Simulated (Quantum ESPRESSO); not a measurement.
## LiVO2: which magnetic order is lowest

Wanted: the moments of LiVO2 and the energy of each order that was tried.

Calculated with Quantum ESPRESSO 7.5; LDA; plane waves with GBRV 1.5 LDA potentials, no spin-orbit coupling.

## 1. The starting structure

It takes space group P4/mmm (No. 123, tetragonal). The conventional cell has a = 3.030 Å, b = 3.030 Å, c = 3.918 Å, α = 90.00°, β = 90.00°, γ = 90.00°. Nearest to Li lie 6 O at 1.96 to 2.14 Å. Nearest to V lie 6 O at 1.96 to 2.14 Å. Nearest to O lie 2 Li at 1.96 Å and 4 V at 2.14 Å. O has 2 V at 1.96 Å and 4 Li at 2.14 Å nearest. Farther neighbours and most contacts between anions are not listed.

Structure file:

```cif
data_structure
_symmetry_space_group_name_H-M 'P4/mmm'
_symmetry_Int_Tables_number 123
_cell_length_a 3.0295
_cell_length_b 3.0295
_cell_length_c 3.9180
_cell_angle_alpha 90.000
_cell_angle_beta 90.000
_cell_angle_gamma 90.000
_cell_volume 35.96
loop_
_atom_site_label
_atom_site_type_symbol
_atom_site_symmetry_multiplicity
_atom_site_Wyckoff_symbol
_atom_site_fract_x
_atom_site_fract_y
_atom_site_fract_z
_atom_site_occupancy
Li1 Li 1 a 0.00000 0.00000 0.00000 1
V1 V 1 d 0.50000 0.50000 0.50000 1
O1 O 1 b 0.00000 0.00000 0.50000 1
O2 O 1 c 0.50000 0.50000 0.00000 1
```

The cell comes from Materials Project 2023-11-01, a database of computed structures, and need not be the stable phase.

## 2. Start 1: ferro +

The signs are those of the starting moments on the seeded atoms, the atoms that are given a moment.

pw.in

```
&CONTROL
  calculation = 'scf'
  prefix = 'pwscf'
  outdir = './tmp'
  pseudo_dir = './pseudo'
  disk_io = 'nowf'
/
&SYSTEM
  ibrav = 0
  celldm(1) = 8
  nat = 4
  ntyp = 3
  ecutwfc = 40
  ecutrho = 280
  nbnd = 23
  occupations = 'smearing'
  smearing = 'fd'
  degauss = 0.00999582
  nspin = 2
  starting_magnetization(1) = 0
  starting_magnetization(2) = 0.1538
  starting_magnetization(3) = 0
/
&ELECTRONS
  conv_thr = 8d-09
  electron_maxstep = 150
  mixing_beta = 0.3
/
ATOMIC_SPECIES
Li      6.9400 li_lda_v1.4.uspp.F.UPF
V      50.9415 v_lda_v1.4.uspp.F.UPF
O      15.9990 o_lda_v1.2.uspp.F.UPF
CELL_PARAMETERS alat
   0.7156215672134    0.0000000000000    0.0000000000000
   0.0000000000000    0.7156215672134    0.0000000000000
   0.0000000000000    0.0000000000000    0.9254928971039
ATOMIC_POSITIONS crystal
Li      0.0000000000    0.0000000000    0.0000000000
V       0.5000000000    0.5000000000    0.5000000000
O       0.0000000000    0.0000000000    0.5000000000
O       0.5000000000    0.5000000000    0.0000000000
K_POINTS automatic
8 8 8 0 0 0
```

Started as:

```console
$ OMP_NUM_THREADS=1 mpirun -n 2 pw.x -nk 2 -in pw.in > pw.out
```

What it wrote:

```text
Program PWSCF v.7.5 starts

     Message from routine setup:
     using ibrav=0 with symmetry is DISCOURAGED, use correct ibrav instead

     K-points division:     npool     =       2
     Subspace diagonalization in iterative solution of the eigenvalue problem:

     G-vector sticks info
     --------------------
     sticks:   dense  smooth     PW     G-vecs:    dense   smooth      PW
     Sum         733     421    137                19171     8289    1545

     Using Slab Decomposition

     bravais-lattice index     =            0
     lattice parameter (alat)  =       8.0000  a.u.
     unit-cell volume          =     242.6665 (a.u.)^3
     number of atoms/cell      =            4
     number of atomic types    =            3
     number of electrons       =        28.00
     number of Kohn-Sham states=           23
     kinetic-energy cutoff     =      40.0000  Ry
     charge density cutoff     =     280.0000  Ry
     scf convergence threshold =      8.0E-09
     mixing beta               =       0.3000
     number of iterations used =            8  plain     mixing
     Exchange-correlation= SLA  PZ   NOGX NOGC
                           (   1   1   0   0   0   0   0)

     celldm(1)=   8.000000  celldm(2)=   0.000000  celldm(3)=   0.000000
     celldm(4)=   0.000000  celldm(5)=   0.000000  celldm(6)=   0.000000

     crystal axes: (cart. coord. in units of alat)
               a(1) = (   0.715622   0.000000   0.000000 )
               a(2) = (   0.000000   0.715622   0.000000 )
               a(3) = (   0.000000   0.000000   0.925493 )

     reciprocal axes: (cart. coord. in units 2 pi/alat)
               b(1) = (  1.397387  0.000000  0.000000 )
               b(2) = (  0.000000  1.397387  0.000000 )
               b(3) = (  0.000000  0.000000  1.080505 )

     PseudoPot. # 1 for Li read from file:
     li_lda_v1.4.uspp.F.UPF
     Pseudo is Ultrasoft, Zval =  3.0
     Generated by new atomic code, or converted to UPF format
     Using radial grid of  751 points,  5 beta functions with:
                l(1) =   0
                l(2) =   0
                l(3) =   0
                l(4) =   1
                l(5) =   1
     Q(r) pseudized with 10 coefficients,  rinner =    1.150   1.150   1.150

     PseudoPot. # 2 for V  read from file:
     v_lda_v1.4.uspp.F.UPF
     Pseudo is Ultrasoft + core correction, Zval = 13.0
     Generated by new atomic code, or converted to UPF format
     Using radial grid of  853 points,  6 beta functions with:
                l(1) =   0
                l(2) =   0
                l(3) =   1
                l(4) =   1
                l(5) =   2
                l(6) =   2
     Q(r) pseudized with  8 coefficients,  rinner =    1.100   1.100   1.100
                                                       1.100   1.100

     PseudoPot. # 3 for O  read from file:
     o_lda_v1.2.uspp.F.UPF
     Pseudo is Ultrasoft + core correction, Zval =  6.0
     Generated by new atomic code, or converted to UPF format
     Using radial grid of  737 points,  5 beta functions with:
                l(1) =   0
                l(2) =   0
                l(3) =   1
                l(4) =   1
                l(5) =   2
     Q(r) pseudized with  8 coefficients,  rinner =    0.900   0.900   0.900
                                                       0.900   0.900

     atomic species   valence    mass     pseudopotential
     Li                3.00     6.94000     Li( 1.00)
     V                13.00    50.94150     V ( 1.00)
     O                 6.00    15.99900     O ( 1.00)

     Starting magnetic structure
     atomic species   magnetization
     Li              0.000
     V               0.154
     O               0.000

     16 Sym. Ops., with inversion, found

   Cartesian axes

     site n.     atom                  positions (alat units)
         1        Li     tau(   1) = (   0.0000000   0.0000000   0.0000000  )
         2        V      tau(   2) = (   0.3578108   0.3578108   0.4627464  )
         3        O      tau(   3) = (   0.0000000   0.0000000   0.4627464  )
         4        O      tau(   4) = (   0.3578108   0.3578108   0.0000000  )

     number of k points=    75  Fermi-Dirac smearing, width (Ry)=  0.0100
                       cart. coord. in units 2pi/alat
        k(    1) = (   0.0000000   0.0000000   0.0000000), wk =   0.0019531
        k(    2) = (   0.0000000   0.0000000   0.1350632), wk =   0.0039062
        k(    3) = (   0.0000000   0.0000000   0.2701263), wk =   0.0039062
        k(    4) = (   0.0000000   0.0000000   0.4051895), wk =   0.0039062
        k(    5) = (   0.0000000   0.0000000  -0.5402527), wk =   0.0019531
        [... 70 further k-points ...]

     Dense  grid:    19171 G-vectors     FFT dimensions: (  32,  32,  40)

     Smooth grid:     8289 G-vectors     FFT dimensions: (  24,  24,  30)

     Check: negative core charge=   -0.000004
     Generating pointlists ...
     new r_m :   0.1909 (alat units)  1.5271 (a.u.) for type    1
     new r_m :   0.1909 (alat units)  1.5271 (a.u.) for type    2
     new r_m :   0.1909 (alat units)  1.5271 (a.u.) for type    3

     Initial potential from superposition of free atoms

     starting charge      27.5482, renormalised to      28.0000

     negative rho (up, down):  5.333E-04 3.890E-04
     Starting wfcs are   23 randomized atomic wfcs

     Self-consistent Calculation

     iteration #  1     ecut=    40.00 Ry     beta= 0.30
     Davidson diagonalization with overlap
     ethr =  1.00E-02,  avg # of iterations =  3.6

     negative rho (up, down):  5.251E-04 6.351E-04

     total energy              =    -224.04034780 Ry
     estimated scf accuracy    <       1.21524160 Ry

     total magnetization       =     1.30 Bohr mag/cell
     absolute magnetization    =     1.31 Bohr mag/cell

     iteration #  2     ecut=    40.00 Ry     beta= 0.30
     Davidson diagonalization with overlap
     ethr =  4.34E-03,  avg # of iterations =  2.0

     negative rho (up, down):  3.790E-04 7.222E-04

     total energy              =    -224.28112137 Ry
     estimated scf accuracy    <       0.12353075 Ry

     total magnetization       =     1.46 Bohr mag/cell
     absolute magnetization    =     1.58 Bohr mag/cell

     iteration #  3     ecut=    40.00 Ry     beta= 0.30
     Davidson diagonalization with overlap
     ethr =  4.41E-04,  avg # of iterations =  2.4

     negative rho (up, down):  1.612E-04 9.695E-04

     total energy              =    -224.29902137 Ry
     estimated scf accuracy    <       0.02110382 Ry

     total magnetization       =     1.43 Bohr mag/cell
     absolute magnetization    =     1.48 Bohr mag/cell

     [... further iterations left out ...]

     iteration # 11     ecut=    40.00 Ry     beta= 0.30
     Davidson diagonalization with overlap
     ethr =  1.07E-07,  avg # of iterations =  1.5

     negative rho (up, down):  1.417E-04 9.705E-04

     total energy              =    -224.30457165 Ry
     estimated scf accuracy    <       0.00000031 Ry

     total magnetization       =     1.15 Bohr mag/cell
     absolute magnetization    =     1.19 Bohr mag/cell

     iteration # 12     ecut=    40.00 Ry     beta= 0.30
     Davidson diagonalization with overlap
     ethr =  1.12E-09,  avg # of iterations =  2.2

     negative rho (up, down):  1.427E-04 9.697E-04

     total energy              =    -224.30457173 Ry
     estimated scf accuracy    <       0.00000008 Ry

     total magnetization       =     1.15 Bohr mag/cell
     absolute magnetization    =     1.19 Bohr mag/cell

     iteration # 13     ecut=    40.00 Ry     beta= 0.30
     Davidson diagonalization with overlap
     ethr =  2.71E-10,  avg # of iterations =  2.2

     negative rho (up, down):  1.427E-04 9.697E-04

     total energy              =    -224.30457194 Ry
     estimated scf accuracy    <          9.9E-09 Ry

     total magnetization       =     1.15 Bohr mag/cell
     absolute magnetization    =     1.19 Bohr mag/cell

     iteration # 14     ecut=    40.00 Ry     beta= 0.30
     Davidson diagonalization with overlap
     ethr =  3.55E-11,  avg # of iterations =  2.0

     negative rho (up, down):  1.428E-04 9.696E-04

     Magnetic moment per site  (integrated on atomic sphere of radius R)
     atom   1 (R=0.191)  charge=  2.1621  magn=  0.0002
     atom   2 (R=0.191)  charge=  9.6965  magn=  0.8691
     atom   3 (R=0.191)  charge=  5.3653  magn=  0.0234
     atom   4 (R=0.191)  charge=  5.3638  magn= -0.0153

     End of self-consistent calculation

     Number of k-points >= 100: set verbosity='high' to print the bands.

     the Fermi energy is    10.8421 ev

!    total energy              =    -224.30457195 Ry
     estimated scf accuracy    <          2.9E-09 Ry
     smearing contrib. (-TS)   =      -0.01144569 Ry
     internal energy E=F+TS    =    -224.29312626 Ry

     The total energy is F=E-TS. E is the sum of the following terms:
     one-electron contribution =     -82.33628213 Ry
     hartree contribution      =      53.25352584 Ry
     xc contribution           =     -37.01716747 Ry
     ewald contribution        =    -158.19320251 Ry

     total magnetization       =     1.15 Bohr mag/cell
     absolute magnetization    =     1.19 Bohr mag/cell

     convergence has been achieved in  14 iterations

=------------------------------------------------------------------------------=
   JOB DONE.
=------------------------------------------------------------------------------=
```

Elapsed: 28 s, on 2 MPI ranks of Intel Xeon Platinum 8488C (Sapphire Rapids), shared host; peak memory 0.25 GiB; 53 s of CPU time.

Spin moment in the atom's sphere by atom:

```tsv
atom	spin moment in the atom's sphere (μB)
Li1	0.000
V2	0.869
O3	0.023
O4	-0.015
```

This step gave:

```yaml
smearing_term_ts: 0.1557 eV
magnetization: 1.148 μB
absolute_magnetization: 1.186 μB
final_state: ferromagnetic
```

Spin density in the ac plane at fractional y = 0.000, with atoms of Li and O within 0.2 Å of it.

Values in e/Å³, 18 rows by 16 columns, each cell a mean:
```
 0.00  0.00  0.00  0.00  0.00  0.00  0.00  0.00  0.00  0.00  0.00  0.00  0.00  0.00  0.00  0.00
 0.00  0.00  0.00  0.00  0.00  0.00  0.00  0.00  0.00  0.00  0.00  0.00  0.00  0.00  0.00  0.00
 0.00  0.00  0.00  0.00  0.00  0.00  0.00  0.00  0.00  0.00  0.00  0.00  0.00  0.00  0.00  0.00
 0.00  0.00  0.00  0.00  0.00  0.00  0.00  0.00  0.00  0.00  0.00  0.00  0.00  0.00  0.00  0.00
 0.01  0.01  0.00  0.00  0.00  0.00  0.00  0.00  0.01  0.00  0.00  0.00  0.00  0.00  0.00  0.01
 0.02  0.02  0.01  0.00  0.00  0.00  0.00  0.01  0.01  0.01  0.00  0.00  0.00  0.00  0.01  0.02
 0.07  0.04  0.01  0.00  0.00  0.00  0.00  0.01  0.01  0.01  0.00  0.00  0.00  0.00  0.01  0.04
 0.11  0.06  0.01  0.00  0.00  0.00  0.00  0.01  0.01  0.01  0.00  0.00  0.00  0.00  0.01  0.06
 0.06  0.01 -0.01 -0.01  0.00  0.00  0.00  0.01  0.01  0.01  0.00  0.00  0.00 -0.01 -0.01  0.01
 0.12  0.06  0.01  0.00  0.00  0.00  0.00  0.01  0.01  0.01  0.00  0.00  0.00  0.00  0.01  0.06
 0.07  0.05  0.01  0.00  0.00  0.00  0.00  0.01  0.01  0.01  0.00  0.00  0.00  0.00  0.01  0.05
 0.02  0.02  0.01  0.00  0.00  0.00  0.00  0.01  0.01  0.01  0.00  0.00  0.00  0.00  0.01  0.02
 0.01  0.01  0.00  0.00  0.00  0.00  0.00  0.00  0.01  0.00  0.00  0.00  0.00  0.00  0.00  0.01
 0.00  0.00  0.00  0.00  0.00  0.00  0.00  0.00  0.00  0.00  0.00  0.00  0.00  0.00  0.00  0.00
 0.00  0.00  0.00  0.00  0.00  0.00  0.00  0.00  0.00  0.00  0.00  0.00  0.00  0.00  0.00  0.00
 0.00  0.00  0.00  0.00  0.00  0.00  0.00  0.00  0.00  0.00  0.00  0.00  0.00  0.00  0.00  0.00
 0.00  0.00  0.00  0.00  0.00  0.00  0.00  0.00  0.00  0.00  0.00  0.00  0.00  0.00  0.00  0.00
 0.00  0.00  0.00  0.00  0.00  0.00  0.00  0.00  0.00  0.00  0.00  0.00  0.00  0.00  0.00  0.00
```
Columns run along a (3.0 Å), rows up along c (3.9 Å). Atoms in or near the plane, at fractional coordinates: Li at (0.00, 0.00), O at (0.00, 0.50).

Valence density in the ac plane at fractional y = 0.000, with atoms of Li and O within 0.2 Å of it. It is the smooth field of the valence electrons, not physical close to the nuclei.

Values in e/Å³, 18 rows by 16 columns, each cell a mean:
```
10  6  1  0  0  0  0  0  0  0  0  0  0  0  1  6
 2  1  0  0  0  0  0  0  0  0  0  0  0  0  0  1
 0  0  0  0  0  0  0  0  0  0  0  0  0  0  0  0
 0  0  0  0  0  0  0  0  0  0  0  0  0  0  0  0
 1  1  0  0  0  0  0  0  0  0  0  0  0  0  0  1
 2  1  1  1  0  0  0  0  0  0  0  0  0  1  1  1
 4  3  2  1  1  0  0  0  0  0  0  0  1  1  2  3
 7  6  4  2  1  0  0  0  0  0  0  0  1  2  4  6
 7  7  5  2  1  0  0  0  0  0  0  0  1  2  5  7
 7  6  4  2  1  0  0  0  0  0  0  0  1  2  4  6
 4  4  2  1  1  0  0  0  0  0  0  0  1  1  2  4
 2  1  1  1  0  0  0  0  0  0  0  0  0  1  1  1
 1  1  0  0  0  0  0  0  0  0  0  0  0  0  0  1
 0  0  0  0  0  0  0  0  0  0  0  0  0  0  0  0
 0  0  0  0  0  0  0  0  0  0  0  0  0  0  0  0
 1  1  0  0  0  0  0  0  0  0  0  0  0  0  0  1
 9  5  1  0  0  0  0  0  0  0  0  0  0  0  1  5
18 10  2  0  0  0  0  0  0  0  0  0  0  0  2 10
```
Columns run along a (3.0 Å), rows up along c (3.9 Å). Atoms in or near the plane, at fractional coordinates: Li at (0.00, 0.00), O at (0.00, 0.50).

[end of part 1 of 3]

[Logs and program files are shortened in this print: banners, set-up blocks, solver, clock and traceback lines can be left out without a mark of their own.]

[Logs are printed without paths, hosts, clocks, repeated set-up lines and the standing remarks that a program may print on its own settings, such as how far it seeks lower states.]

[Hosts, paths, dates, database ids (printed as entryN), source tags and the programs' standing remarks are cut or masked in the printed files.]

[Where a cell is said to come from a database of computed structures, the database is the Materials Project.]
